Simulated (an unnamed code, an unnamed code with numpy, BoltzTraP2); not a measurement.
**Carriers in KBeBr3 (invented, started as perovskite)**

Wanted: the gap, valleys, effective masses and constant-relaxation-time transport of KBeBr3 (invented, started as perovskite).

Main program and level: unnamed code; DFT LDA, scalar-relativistic, plane waves, PAW.

Most raw output is cut from this account.

## 1. Set-up

It takes space group Pm-3m (No. 221, cubic). Conventional cell: a = 4.820 Å, b = 4.820 Å, c = 4.820 Å, α = 90.00°, β = 90.00°, γ = 90.00°. K has 12 Br at 3.41 Å nearest. Be has 6 Br at 2.41 Å nearest. Nearest to Br lie 2 Be at 2.41 Å and 4 K at 3.41 Å. Farther neighbours and most contacts between anions are not listed.

## 2. A first look on a coarse mesh

A coarse mesh with broad smearing shows cheaply whether there is a gap and how far the cell is from rest. The later settings follow from it.

The input, input.yaml:

```yaml
crystal:
  lattice:
    - [4.82, 0.0, 0.0]
    - [0.0, 4.82, 0.0]
    - [0.0, 0.0, 4.82]
  atoms:
    - { symbol: K, position: [0.0, 0.0, 0.0] }
    - { symbol: Be, position: [0.5, 0.5, 0.5] }
    - { symbol: Br, position: [0.5, 0.5, 0.0] }
    - { symbol: Br, position: [0.5, 0.0, 0.5] }
    - { symbol: Br, position: [0.0, 0.5, 0.5] }
kpoints:
  mp_grid: { grid: [4, 4, 4] }
hamiltonian:
  xc: lda
scf:
  occupations: { method: gaussian, width: 0.1 }
output:
  forces: true
  stress: true
  eigenvalues: true
```

On the command line:

```bash
> dft run input.yaml --threads 4 --pin off --max-ram 9216MiB --backend cpu --events-out ev --progress --plain --runs-dir out
```

The job ended after 0.55 s (4 threads of Arm Neoverse V2, shared host; peak memory 0.34 GiB; 1.7 s of CPU time).

A gap read on the k-mesh alone can miss the band edges.

This step gave:

* free energy: -9671.4311 eV
* pressure: 1.073 GPa
* energy per atom: -1934.2862 eV
* volume per atom: 22.40 Å³
* VBM k: -0.5, -0.5, -0.5
* CBM k: 0, 0, 0
* gap on the ground-state mesh: 1.092 eV
* direct gap on the ground-state mesh: 1.845 eV

The cell starts compressed (1.1 GPa), and the mesh shows a gap of 1.09 eV.

## 3. Relaxing the structure

Band edges move by tens of meV for each per cent of volume, so cell and ions are relaxed before anything is read from the bands.

input.yaml, the sections that differ from step 2:

```yaml
kpoints:
  mp_grid: { grid: [6, 6, 6] }
scf:
  occupations: { method: gaussian, width: 0.02 }
output:
  forces: true
  stress: true
  eigenvalues: true
  write_density: true
  write_potential: true
  elf: true
  volumetric_format: npy
relax:
  adjacent_minimum: "off"
  f_tol: 0.005
  max_steps: 80
  cell: { stress_tol: 0.05 }
# crystal, hamiltonian: as in step 2
```

The job ended after 3.8 s (4 threads; peak memory 0.4 GiB; 14 s of CPU time).

Step by step:

```tsv
step	energy less that of the first step (eV)	largest force component (eV/Å)	pressure (GPa)	volume (Å³)
1	0.0000	0.0000	1.06	111.98
2	-0.0082	0.0000	-0.05	114.81
3	-0.0083	0.0000	0.00	114.67
4*	-0.0087	0.0000	0.00	114.67
```

Relaxation steps marked * repeat the geometry before them on a plane-wave basis chosen anew for their cell, so energy and pressure can jump there.

Forces are held to the 48 operations that the run works with; a distortion that breaks them can't arise in this run.

```tsv
conventional cell, symmetrised	before	after	change
a (Å)	4.820	4.858	+0.8 %
b (Å)	4.820	4.858	+0.8 %
c (Å)	4.820	4.858	+0.8 %
volume (Å³/atom)	22.40	22.93	+2.4 %
```

The relaxed structure:

```xyz
5
Lattice="4.8583 0.0000 0.0000 0.0000 4.8583 0.0000 0.0000 0.0000 4.8583" Properties=species:S:1:pos:R:3 pbc="T T T"
K     0.0000    0.0000    0.0000
Be    2.4291    2.4291    2.4291
Br    2.4291    2.4291    0.0000
Br    2.4291    0.0000    2.4291
Br    0.0000    2.4291    2.4291
```

This step gave:

| Item | Value |
| --- | --- |
| free energy | -9671.4422 eV |
| pressure | -0.002136 GPa |
| energy per atom | -1934.2884 eV |
| volume per atom | 22.93 Å³ |
| gap on the ground-state mesh | 1.070 eV |
| direct gap on the ground-state mesh | 1.802 eV |

Valence density in the ac plane at fractional y = 0.500, with atoms of Be and Br within 0.2 Å of it. It is the smooth field of the valence electrons, not physical close to the nuclei.

Values in e/Å³, 13 rows by 14 columns, each cell a mean:
```
0.0 0.0 0.1 0.2 0.6 1.1 0.8 0.6 1.0 0.9 0.4 0.1 0.0 0.0
0.1 0.1 0.1 0.1 0.3 0.8 1.0 1.1 1.0 0.6 0.2 0.1 0.1 0.0
0.2 0.1 0.1 0.1 0.2 0.4 0.5 0.6 0.5 0.3 0.1 0.1 0.1 0.2
0.6 0.4 0.3 0.1 0.1 0.2 0.3 0.3 0.2 0.2 0.1 0.2 0.3 0.5
1.1 1.0 0.6 0.3 0.2 0.2 0.2 0.2 0.2 0.1 0.2 0.4 0.8 1.1
0.6 1.0 0.9 0.4 0.2 0.2 0.1 0.1 0.1 0.2 0.3 0.6 1.1 0.8
0.3 0.9 1.0 0.5 0.2 0.2 0.1 0.1 0.1 0.2 0.3 0.7 1.1 0.6
1.0 1.1 0.8 0.4 0.2 0.2 0.1 0.1 0.2 0.2 0.2 0.5 1.0 1.1
0.9 0.7 0.4 0.2 0.1 0.2 0.2 0.2 0.2 0.1 0.2 0.3 0.5 0.8
0.3 0.2 0.2 0.1 0.1 0.2 0.4 0.4 0.3 0.2 0.1 0.1 0.2 0.3
0.1 0.1 0.1 0.1 0.3 0.5 0.8 0.9 0.7 0.4 0.2 0.1 0.1 0.1
0.0 0.0 0.1 0.2 0.5 1.0 1.0 1.0 1.1 0.8 0.3 0.1 0.0 0.0
0.0 0.0 0.1 0.2 0.6 1.1 0.6 0.3 0.9 1.0 0.4 0.1 0.0 0.0
```
Columns run along a (4.9 Å), rows up along c (4.9 Å). Atoms in or near the plane, at fractional coordinates: Be at (0.50, 0.50), Br at (0.50, 0.00), Br at (0.00, 0.50).

ELF in the ac plane at fractional y = 0.500, with atoms of Be and Br within 0.2 Å of it. It is the smooth field of the valence electrons, not physical close to the nuclei.

Values, 13 rows by 14 columns, each cell a mean:
```
0.02 0.04 0.22 0.64 0.86 0.77 0.23 0.08 0.46 0.87 0.79 0.46 0.10 0.03
0.17 0.09 0.09 0.33 0.71 0.84 0.76 0.70 0.81 0.81 0.56 0.19 0.07 0.12
0.63 0.44 0.18 0.12 0.35 0.66 0.79 0.81 0.75 0.54 0.21 0.11 0.28 0.55
0.86 0.79 0.56 0.24 0.16 0.37 0.59 0.65 0.51 0.25 0.16 0.37 0.68 0.84
0.74 0.82 0.79 0.57 0.31 0.25 0.28 0.29 0.26 0.25 0.40 0.68 0.83 0.78
0.12 0.45 0.81 0.76 0.55 0.24 0.04 0.02 0.09 0.39 0.65 0.81 0.71 0.24
0.01 0.30 0.79 0.79 0.61 0.25 0.02 0.00 0.07 0.44 0.70 0.82 0.64 0.09
0.43 0.68 0.82 0.68 0.43 0.24 0.13 0.11 0.16 0.32 0.54 0.76 0.80 0.54
0.87 0.85 0.70 0.40 0.20 0.28 0.46 0.51 0.39 0.22 0.25 0.54 0.79 0.87
0.78 0.65 0.35 0.14 0.22 0.51 0.71 0.75 0.65 0.37 0.14 0.20 0.49 0.73
0.38 0.22 0.09 0.19 0.55 0.78 0.83 0.82 0.82 0.71 0.38 0.12 0.12 0.30
0.05 0.04 0.14 0.51 0.81 0.82 0.50 0.35 0.66 0.86 0.71 0.33 0.07 0.04
0.01 0.04 0.29 0.70 0.88 0.70 0.10 0.01 0.32 0.87 0.83 0.54 0.14 0.02
```
Columns run along a (4.9 Å), rows up along c (4.9 Å). Atoms in or near the plane, at fractional coordinates: Be at (0.50, 0.50), Br at (0.50, 0.00), Br at (0.00, 0.50).

Electrostatic potential energy in the ac plane at fractional y = 0.500, with atoms of Be and Br within 0.2 Å of it. With pseudopotentials it is smooth inside the atoms' cores, unlike the true potential.

Ten even steps from '0' (-71 eV) to '9' (10 eV), each cell a mean:
```
99998400169999
99999743589999
99999988899999
89999998999998
35899877899974
01699743589840
00588633589830
13799865689852
68999988899987
99999999999999
99999876799999
99999511379999
99998300059999
```
Columns run along a (4.9 Å; values clipped at the 3rd and 97th percentile), rows up along c (4.9 Å). Atoms in or near the plane, at fractional coordinates: Be at (0.50, 0.50), Br at (0.50, 0.00), Br at (0.00, 0.50).

## 4. Tighter thresholds

The runs that follow take small differences, which need a base closer to rest than an ordinary relaxation gives.

The input, input.yaml:

```yaml
crystal:
  lattice:
    - [4.8582781118, 0.0, 0.0]
    - [0.0, 4.8582781118, 0.0]
    - [0.0, 0.0, 4.8582781118]
  atoms:
    - { symbol: K, position: [0.0, 0.0, 0.0] }
    - { symbol: Be, position: [0.5, 0.5, 0.5] }
    - { symbol: Br, position: [0.5, 0.5, 0.0] }
    - { symbol: Br, position: [0.5, 0.0, 0.5] }
    - { symbol: Br, position: [0.0, 0.5, 0.5] }
kpoints:
  mp_grid: { grid: [6, 6, 6] }
hamiltonian:
  xc: lda
scf:
  occupations: { method: fixed }
output:
  forces: true
  stress: true
  eigenvalues: true
relax:
  adjacent_minimum: "off"
  f_tol: 0.001
  max_steps: 60
  cell: { stress_tol: 0.01 }
```

It took 2 s on 4 threads; peak memory 0.39 GiB.

Little changed from the start: no atom moved by 0.005 Å and no cell edge by 0.1 %.

## 5. Band mesh and path

Transport needs the bands over the whole zone. They are solved at fixed density on 10×10×10 points, with empty bands.

input.yaml, the sections that differ from step 4:

```yaml
kpoints:
  mp_grid: { grid: [6, 6, 6] }
  band_path:
    path:
      - [[0.0, 0.0, 0.0], [0.0, 0.5, 0.0], [0.5, 0.5, 0.0], [0.0, 0.0, 0.0], [0.5, 0.5, 0.5], [0.0, 0.5, 0.0]]
      - [[0.5, 0.5, 0.5], [0.5, 0.5, 0.0]]
    npoints: 8
scf:
  occupations: { method: gaussian, width: 0.01 }
  n_extra_bands: 11
output:
  eigenvalues: true
  boltztrap: { nscf_kmesh: [10, 10, 10] }
checkpoint:
  read: start.run
  write: ck
  compress: false
  write_wavefunctions: false
  write_every: 100000
# crystal, hamiltonian: as in step 4
# relax: removed
```

Elapsed: 3.4 s, on 4 threads; peak memory 0.38 GiB.

Electronic bands along the path, in eV, zero at the Fermi level of the run; v1 is the highest filled band, c1 the lowest empty one:

```tsv
point	v4	v3	v2	v1	c1	c2	c3	c4
Γ	-1.79	-1.27	-1.27	-1.27	0.54	3.79	4.80	4.80
halfway	-2.08	-2.06	-1.46	-1.46	1.55	4.79	5.37	5.76
X	-2.44	-2.29	-1.56	-1.56	3.66	4.07	5.81	6.76
halfway	-2.49	-2.04	-1.67	-1.19	3.73	4.08	6.53	6.90
M	-2.55	-2.55	-1.61	-0.58	3.89	3.89	5.58	6.62
halfway	-2.21	-1.83	-1.75	-1.13	2.05	5.50	5.90	5.96
Γ	-1.79	-1.27	-1.27	-1.27	0.54	3.79	4.80	4.80
halfway	-2.94	-1.23	-1.13	-1.13	2.26	5.47	6.14	6.14
R	-1.57	-0.54	-0.54	-0.54	3.25	3.25	3.25	4.36
halfway	-2.27	-1.43	-1.18	-1.05	3.62	3.94	5.72	6.18
X	-2.44	-2.29	-1.56	-1.56	3.66	4.07	5.81	6.76
jump to R	-1.57	-0.54	-0.54	-0.54	3.25	3.25	3.25	4.36
halfway	-1.59	-1.26	-1.26	-0.56	3.65	3.65	4.75	5.15
M	-2.55	-2.55	-1.61	-0.58	3.89	3.89	5.58	6.62
```

The path shows an indirect gap of 1.07 eV (valence top at R, conduction bottom at Γ). The least direct gap is 1.80 eV.

## 6. Effective masses

The curvature is taken from levels at small steps around each extremum, in 13 directions and at two step lengths.

input.yaml, the sections that differ from step 5:

```yaml
kpoints:
  mp_grid: { grid: [6, 6, 6] }
output:
  eigenvalues: true
  eigenstates:
    kpoints:
      - [0.0, 0.0, 0.0]
      - [0.006185752, 0.0, 0.0]
      - [0.0, 0.006185752, 0.0]
      - [0.0, 0.0, 0.006185752]
      - [0.004373987, 0.004373987, 0.0]
      - [0.004373987, -0.004373987, 0.0]
      - [0.004373987, 0.0, 0.004373987]
      - [0.004373987, 0.0, -0.004373987]
      [... 98 more points cut here ...]
# crystal, hamiltonian, scf, checkpoint: as in step 5
```

Wall time 4.4 s (4 threads); peak memory 0.41 GiB.

This step gave:

```yaml
gap: 1.070 eV
least_direct_gap_at_the_extrema: 1.802 eV
```

Principal masses from central differences at 0.008 and 0.03 1/Å; none where several bands meet, where no mass tensor could be fitted or where the gap at the point is too small for a parabola. Band extrema:

```tsv
band	point	k1	k2	k3	valleys in the zone	degeneracy	E - E_VBM (eV)	direct gap there (eV)	m1 (m_e)	m2 (m_e)	m3 (m_e)	DOS mass of one valley (m_e)	conductivity mass (m_e)	non-parabolicity (1/eV)
conduction	Γ	0	0	0	1	1	1.07	1.802	0.3	0.3	0.3	0.3	0.3	-
valence	R	-0.5	-0.5	-0.5	1	3	0	3.785	-	-	-	-	-	-
```

Cartesian directions of the cell. Directional masses, by row:

```tsv
band	point	branch from the edge	offset from the edge (eV)	m along 100 (m_e)	m along 010 (m_e)	m along 001 (m_e)	m along 110 (m_e)	m along 101 (m_e)	m along 011 (m_e)	m along 111 (m_e)
conduction	Γ	1	0	0.299	0.299	0.299	0.3	0.3	0.3	0.299
valence	R	1	0	13.5	13.5	13.5	1.59	1.59	1.59	1.23
valence	R	2	0	0.455	0.455	0.455	0.608	0.608	0.608	0.547
valence	R	3	0	0.455	0.455	0.455	0.455	0.455	0.455	0.547
```

Band alignment, in eV, zero at the valence-band maximum:

```tsv
	energy (eV)
conduction Γ	1.07
valence R	0.00
valence R	0.00
valence R	0.00
```

The refined gap is 1.070 eV, within a few meV of the value on the ground-state mesh. The valence top is threefold here, which spin–orbit coupling would split.

## 7. Transport from the interpolated bands

The bands are interpolated by star functions and summed on a fine mesh. With rigid bands and one relaxation time τ, the Seebeck coefficient is free of τ and the conductivities scale with it.

This step: DFT LDA, scalar-relativistic, plane waves, PAW (unnamed code with numpy post-processing).

Numbers from this step:

```
hole density-of-states mass at 300 K     : 3.81 m_e, all valleys
electron density-of-states mass at 300 K : 0.299 m_e, all valleys; rough where light
gap used                                 : 1.070 eV
```

Rigid bands, constant relaxation time; rows that the mesh does not resolve are left out; x, y and z agree. Transport, by row, the first 40 of 47 rows:

```tsv
T (K)	doping (cm^-3, + holes)	mu - E_VBM (eV)	S x (uV/K)	sigma/tau x (1/(Ω m s))	kappa_e/tau x (W/(m K s))	S² sigma/tau x (W/(m K² s))	R_H, B along z (cm³/C)	Lorenz number (1e-8 V²/K²)	conductivity mass (m_e)	minority/majority carriers	mean S with tau ~ 1/DOS (uV/K)
300	-1.00e21	1.914	-13.6	5.55e19	4.11e14	1.02e10	-0.00587	2.47	0.507	1.30e-33	-6.9
300	-3.00e20	1.505	-26.7	1.88e19	1.37e14	1.34e10	-0.0206	2.43	0.45	3.30e-26	-12.8
300	-1.00e20	1.301	-46.3	7.32e18	5.17e13	1.57e10	-0.0624	2.35	0.385	2.60e-22	-21.2
300	-3.00e19	1.176	-90.6	2.46e18	1.61e13	2.02e10	-0.209	2.18	0.343	1.10e-19	-59.8
300	-1.00e19	1.113	-156.5	8.69e17	5.20e12	2.13e10	-0.625	2	0.324	3.80e-18	-111.9
300	-3.00e18	1.068	-247.5	2.67e17	1.51e12	1.64e10	-2.08	1.89	0.317	7.10e-17	-196.6
300	-1.00e18	1.035	-338.2	8.97e16	4.99e11	1.03e10	-6.25	1.85	0.314	7.50e-16	-285.4
300	-1.00e17	0.974	-534.8	9.00e15	4.95e10	2.57e9	-62.5	1.83	0.313	8.10e-14	-481.1
300	1.00e17	0.1947	863.7	2.69e15	1.37e10	2.00e9	54.6	1.69	1.05	8.20e-14	814
300	1.00e18	0.1351	665.3	2.69e16	1.37e11	1.19e10	5.46	1.69	1.05	8.20e-16	615.7
300	3.00e18	0.1066	570.7	8.06e16	4.10e11	2.63e10	1.82	1.69	1.05	9.00e-17	521.2
300	1.00e19	0.0752	467.1	2.69e17	1.37e12	5.87e10	0.545	1.7	1.05	8.00e-18	418.1
300	3.00e19	0.0458	373.1	8.07e17	4.11e12	1.12e11	0.181	1.7	1.05	8.60e-19	325.3
300	1.00e20	0.0114	271.6	2.69e18	1.38e13	1.98e11	0.0539	1.71	1.05	6.80e-20	228
300	3.00e20	-0.026	182.6	8.00e18	4.22e13	2.67e11	0.0177	1.76	1.06	5.30e-21	149.5
300	1.00e21	-0.0869	95	2.52e19	1.49e14	2.28e11	0.00515	1.96	1.12	1.50e-22	80.2
600	-1.00e21	1.911	-28	5.56e19	7.97e14	4.34e10	-0.00584	2.39	0.507	4.70e-17	-14.1
600	-3.00e20	1.498	-52.2	1.87e19	2.67e14	5.11e10	-0.0205	2.38	0.452	4.60e-13	-24
600	-1.00e20	1.289	-89.8	7.15e18	9.48e13	5.77e10	-0.0626	2.21	0.394	7.90e-11	-48.4
600	-3.00e19	1.153	-158.8	2.35e18	2.84e13	5.93e10	-0.21	2.02	0.36	3.60e-9	-110.6
600	-1.00e19	1.072	-240.2	8.13e17	9.33e12	4.69e10	-0.629	1.91	0.347	5.20e-8	-187.4
600	-3.00e18	1	-338.8	2.48e17	2.77e12	2.84e10	-2.1	1.87	0.342	7.00e-7	-283.7
600	-1.00e18	0.9408	-431.9	8.28e16	9.22e11	1.55e10	-6.29	1.85	0.34	6.60e-6	-376.1
600	-1.00e17	0.8206	-629.1	8.31e15	9.70e10	3.29e9	-62.8	1.95	0.339	6.80e-4	-573.4
600	1.00e17	0.4432	934.1	2.53e15	4.00e10	2.21e9	50.8	2.64	1.11	6.80e-4	734.6
600	1.00e18	0.3241	740.6	2.52e16	2.38e11	1.38e10	5.16	1.57	1.12	6.80e-6	708.2
600	3.00e18	0.2672	646	7.57e16	7.10e11	3.16e10	1.72	1.56	1.12	7.50e-7	615.3
600	1.00e19	0.2047	542.3	2.52e17	2.37e12	7.41e10	0.515	1.56	1.12	6.70e-8	511.9
600	3.00e19	0.1473	447.8	7.56e17	7.11e12	1.52e11	0.172	1.57	1.12	7.40e-9	417.8
600	1.00e20	0.0826	344.7	2.51e18	2.38e13	2.98e11	0.0513	1.58	1.12	6.30e-10	316
600	3.00e20	0.0189	251.7	7.46e18	7.26e13	4.73e11	0.017	1.62	1.13	6.20e-11	226.1
600	1.00e21	-0.0678	154.2	2.40e19	2.54e14	5.72e11	0.00493	1.76	1.17	3.50e-12	135.3
900	-3.00e20	1.487	-77.4	1.86e19	3.86e14	1.11e11	-0.0205	2.31	0.455	1.50e-8	-38.4
900	-1.00e20	1.268	-128.3	6.94e18	1.33e14	1.14e11	-0.0626	2.13	0.406	7.40e-7	-77
900	-3.00e19	1.115	-208.9	2.24e18	3.98e13	9.75e10	-0.21	1.98	0.378	1.80e-5	-152.4
900	-1.00e19	1.011	-295.4	7.65e17	1.33e13	6.67e10	-0.631	1.93	0.369	2.00e-4	-236.8
900	-3.00e18	0.9107	-394.8	2.32e17	4.36e12	3.62e10	-2.1	2.09	0.365	0.0025	-336.4
900	-1.00e18	0.8251	-477.4	7.97e16	2.58e12	1.82e10	-6.08	3.59	0.361	0.022	-427.9
900	-1.00e17	0.7016	-401.5	1.90e16	5.53e12	3.06e9	-21.4	32.4	-	0.52	-557
900	1.00e17	0.6516	-88.6	1.36e16	7.50e12	1.07e8	-19.5	61.2	-	0.53	-594.4
```

Mean of the diagonal. Table of Seebeck coefficient by p-type doping:

```tsv
p-type doping (cm^-3)	300 K (μV/K)	600 K (μV/K)	900 K (μV/K)
1.0e17	864	934	-88.6
1.0e18	665	741	674
3.0e18	571	646	675
1.0e19	467	542	584
3.0e19	373	448	490
1.0e20	272	345	387
3.0e20	183	252	294
1.0e21	95	154	193
```

(Part 1 of 2 ends here.)

[Launcher and loader lines and one remark on files are left out of these logs.]

[Logs are printed without paths, hosts, clocks, repeated set-up lines and the standing remarks that a program may print on its own settings, such as how far it seeks lower states.]

[Hosts, paths, dates, database ids (printed as entryN), source tags and the programs' standing remarks are cut or masked in the printed files.]
